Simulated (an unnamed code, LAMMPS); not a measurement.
# Na+ FSI- in dimethoxyethane and ethylene carbonate and a fluorinated ether (TTE) at 430 K (144 atoms): a single point, part 2 of 2

Wanted: forces, charges and levels of Na+ FSI- in dimethoxyethane and ethylene carbonate and a fluorinated ether (TTE) at 430 K (144 atoms).

unnamed code; Kohn-Sham DFT, LDA, PAW (set soft_2), plane waves.

The cell: 36 F, 34 C, 22 O, 44 H, 2 N, 4 S and 2 Na. The network of contacts between molecules at the start is that of the classical potential that made the cell. The functional has no dispersion term. The density was typed from a rule of thumb and may lie off the real one at this temperature. The Brillouin zone is sampled at Γ only, in a cell whose shortest periodic width is 13 Å.

So far: Set-up; How the cell was made; Plane-wave single point.

### 3. Plane-wave single point (continued)

Electrostatic potential energy in the ac plane at fractional y = 0.317, with atoms of C and F and H and O and N and Na within 0.2 Å of it. With pseudopotentials it is smooth inside the atoms' cores, unlike the true potential.

Ten even steps from '0' (-44 eV) to '9' (6 eV), each cell a mean:
```
999999999999999999999999999999999999
999999999999999999999999999999999999
999999999999999999999999999999999999
999999999999999998778899999999999999
999999999999999983005899999999999999
965799999999999983015999999999999999
500178887899998888789999999999999999
832332311389873258999987899999999999
987400023589850027999865689999899999
998522478999975468744400278985159999
984004789999998898200210367886579999
983003788999999999634776411565589999
998654347545899999999997200478778999
999863136534899999999997545789888999
999975568889999999999997579999999999
999710389999999999999999999999999999
999832589987789999999999999889999999
999998999841158999999999997213899999
999999999720048999999999996002899999
999999999876678999999999988668999999
999999999999999999999999865789999999
999999999999999999999999400389999999
999999999999999999999999511699999999
999999999999999999999999998999999999
```
Columns run along a (12.7 Å; values clipped at the 3rd and 97th percentile), rows up along c (12.7 Å). Atoms in or near the plane, at fractional coordinates: C at (0.71, 0.48), C at (0.64, 0.58), F at (0.54, 0.55), H at (0.84, 0.59), F at (0.71, 0.08), F at (0.78, 0.24), O at (0.51, 0.78), N at (0.10, 0.53), F at (0.05, 0.72), Na at (0.42, 0.64), Na at (0.32, 0.24).

Mean Löwdin charges: C +0.23, F -0.25, H +0.21, N -0.83, Na +0.78, O -0.47 e (they miss 1.2 % of the electrons, so they add up to more than the cell's charge).

### 4. Structure statistics

Bonds and neighbours are counted at the geometry of the runs.

Density 1.38 g/cm³, 14.16 Å³ an atom.

Pair distribution functions g(r), in bins of 0.2 Å:

```
r (Å)  total   H-H   H-F    H-C   H-O   H-S   H-N
 1.00   1.52  0.00  0.00  10.55  0.00  0.00  0.00
 1.20   1.46  0.00  0.00   9.40  0.00  0.00  0.00
 1.40   2.60  0.00  0.00   0.00  0.00  0.00  0.00
 1.60   0.89  1.51  0.00   0.00  0.00  0.00  0.00
 1.80   0.48  4.68  0.15   0.00  0.24  0.00  0.00
 2.00   0.98  0.44  2.06   0.65  5.09  0.00  0.00
 2.20   1.33  0.86  0.31   2.68  2.02  0.00  0.00
 2.40   1.55  1.17  0.90   1.03  0.83  0.00  0.00
 2.60   1.02  1.62  1.87   0.81  0.96  0.00  0.00
 2.80   0.83  0.62  1.44   0.99  0.95  0.00  0.00
 3.00   0.87  1.09  0.90   0.78  1.02  0.49  0.00
 3.20   0.72  1.08  0.90   0.74  0.57  0.43  0.94
 3.40   0.78  0.52  1.06   0.75  0.87  0.40  1.60
 3.60   0.80  0.83  0.47   0.71  0.26  0.72  0.00
 3.80   0.83  0.76  0.53   0.79  1.04  1.58  0.00
 4.00   0.88  0.68  0.87   1.21  0.84  1.17  0.60
 4.20   0.92  0.90  1.04   0.65  1.09  1.04  0.54
 4.40   0.90  0.95  0.82   0.93  1.21  0.48  0.00
 4.60   0.98  1.03  1.14   0.79  1.19  0.65  1.29
 4.80   1.06  1.09  0.76   1.04  1.09  0.99  1.19
 5.00   0.98  1.10  1.06   0.98  0.91  0.37  1.48
 5.20   0.97  0.84  0.90   0.92  1.15  0.35  0.70
 5.40   1.08  1.12  0.90   0.98  1.12  1.74  1.27
 5.60   0.98  0.80  0.96   0.99  1.18  1.48  0.59
 5.80   1.11  0.99  1.00   1.17  1.17  1.52  2.45
 6.00   1.03  0.83  1.15   0.90  0.79  2.17  1.26
 6.20   1.04  1.16  1.10   1.05  0.96  1.55  0.72
```

Bonds by pair of elements; cutoffs follow the first minimum of g(r), held within bounds set by covalent radii, and pairs that aren't listed don't count as bonded:

```
pair A-B  cutoff (Å)  bonds  mean length (Å)  spread (Å)  shortest (Å)  B about A  A about B
     H-C        1.34     44             1.10       0.031          1.02          1       1.29
     F-C        1.62     32             1.37        0.03          1.31      0.889      0.941
     F-S        1.98      4             1.58       0.021          1.54      0.111          1
    F-Na        2.61      3             2.21       0.247          2.00      0.083        1.5
     C-C        1.85     16             1.55       0.038          1.50      0.941      0.941
     C-O        1.73     26             1.40       0.069          1.17      0.765       1.18
     O-S        1.88      8             1.45       0.028          1.41      0.364          2
    O-Na        2.83      7             2.40       0.191          2.16      0.318        3.5
     S-N        1.94      4             1.54       0.006          1.53          1          2
```

How many atoms have how many bonded neighbours:

```
element  mean   1   2  3   4  5
      C  3.94   0   0  2  32  0
      F  1.08  33   3  0   0  0
      H     1  44   0  0   0  0
      N     2   0   2  0   0  0
     Na     5   0   0  0   0  2
      O  1.86   7  11  4   0  0
      S     4   0   0  0   4  0
```

Bond angles, per cent of each kind in bins of 5°:

```
angle (°)  C-C-F  H-C-O  C-C-H  H-C-H  F-C-F
   95–100    0.0    5.6    3.1    8.3    0.0
  100–105    2.5    8.3   15.6   12.5   50.0
  105–110   25.0   36.1   12.5   50.0   37.5
  110–115   62.5   38.9   43.8   16.7   12.5
  115–120   10.0   11.1   18.8    8.3    0.0
  120–125    0.0    0.0    3.1    4.2    0.0
  125–130    0.0    0.0    3.1    0.0    0.0
```

Bond angles (no mean is given where the spread exceeds 20°):

```
angle  count  mean (°)  spread (°)
C-C-F     40       112         2.9
H-C-O     36       109         4.7
C-C-H     32       112         5.9
H-C-H     24       108         5.7
F-C-F     16       105         2.5
```

Bond length by coordination (bonds to H left out):

```
element  coordination  atoms  mean bond length (Å)
      C             3      2                  1.31
      C             4     32                  1.45
      F             1     33                  1.40
      F             2      3                  1.79
      O             1      7                  1.38
      O             2     11                  1.57
      O             3      4                  1.72
```

Rings of the network by King's shortest-path rule, up to 12 atoms, one path for each pair of neighbours; H, halogens, alkali and alkaline-earth atoms are left out, and the last column divides by all other atoms, bonded or not:

```
ring size (atoms)  rings  per network atom
                5      2             0.032
```

With the cutoffs above, 94 % of C atoms have 4, 92 % of F atoms have 1, all H atoms have 1 and all N atoms have 2 bonded neighbours. The C-C-F angle averages 112° with a spread of 3°. All rings counted have 5 atoms.

The surroundings of S139, which bears the longest force, nearest first, numbered as they follow in the input and with coordinates relative to it.

```
atom      x      y      z  distance (Å)  bonds  Löwdin charge (e)     Fx     Fy  Fz (eV/Å)
S139   0.00   0.00   0.00          0.00      4               2.38   5.49   1.71       0.20
O140   0.21  -0.77   1.19          1.44      1              -0.72  -1.14  -0.42      -0.44
O141   1.28   0.43  -0.64          1.50      1              -0.75  -2.81  -1.15       0.74
N134  -1.14  -0.43  -0.94          1.54      2              -0.85   0.12  -0.98       0.64
F142  -0.52   1.40   0.50          1.58      1              -0.41  -0.55   0.15       0.83
S135  -1.39   0.59  -2.07          2.56      4               2.43  -1.49   2.31      -0.99
O137  -1.97   1.85  -1.61          3.15      1              -0.76   0.54  -0.91      -0.46
O136  -0.48   0.66  -3.16          3.26      1              -0.71   0.66   0.08       0.03
 H51   2.88  -0.52   1.49          3.29      1               0.25  -1.11   0.42      -1.53
 H36  -2.69   0.26   2.01          3.37      1               0.24   0.52  -0.18       0.18
 H69   0.78   2.79  -2.16          3.61      1               0.21   1.10  -0.25      -0.69
 F46   0.76   3.53   0.42          3.64      1              -0.21   0.13  -0.06       1.26
F138  -2.58  -0.16  -2.69          3.74      1              -0.39  -1.19  -0.62      -0.46
H121   1.03  -2.66   2.54          3.83      1               0.25  -1.30   1.34      -1.40
 O43   2.47   2.16   2.18          3.94      2              -0.28   1.03  -1.48       0.26
```

The column of bonds counts only the pairs H-C within 1.34 Å, F-C within 1.62 Å, F-S within 1.98 Å, F-Na within 2.61 Å, C-C within 1.85 Å, C-O within 1.73 Å, O-S within 1.88 Å, O-Na within 2.83 Å, S-N within 1.94 Å; other neighbours, such as metal atoms beside each other in a compound, aren't counted, and periodic images can show an atom twice.

### 5. What came out

```yaml
free_energy_per_atom: -394.8435 eV/atom
pressure: -2.035 GPa
r_m_s_force_component: 1.12 eV/Å
spacing_of_highest_filled_and_lowest_empty_level: 4.518 eV
wall_time_of_the_1_dft_run: 41 s
```

**Reading.** Filled and empty levels are parted by 4.52 eV (at Γ alone); a local or semilocal functional tends to put such gaps too low. In a disordered cell it changes from sample to sample and from frame to frame. With the cutoffs above, 94 % of C atoms have 4, 92 % of F atoms have 1, all H atoms have 1 and all N atoms have 2 bonded neighbours.

**Limits.** The force components of 1.1 eV/Å r.m.s. reflect the temperature of the frame as well as the gap between the generating potential and DFT, above all in bond lengths inside molecules. The pressure of -2.0 GPa is that of one thermal frame, in which the classical model's bond lengths enter as well as the volume, without the kinetic term and with the strain of bonds inside molecules.

Measured cost of this study's runs, whether or not they are used above (NaH22C17S2NO11F18, 144 atoms), on shared hosts:

| program | run | level | k-mesh | cutoff | hardware | wall time |
| --- | --- | --- | --- | --- | --- | --- |
| unnamed code | SCF and DOS | LDA | 1×1×1 | 420 eV | 8 threads of AMD EPYC 7R43 (Zen 3) | 41 s |

[Logs are printed without paths, hosts, clocks, repeated set-up lines and the standing remarks that a program may print on its own settings, such as how far it seeks lower states.]

[Hosts, paths, dates, database ids (printed as entryN), source tags and the programs' standing remarks are cut or masked in the printed files.]
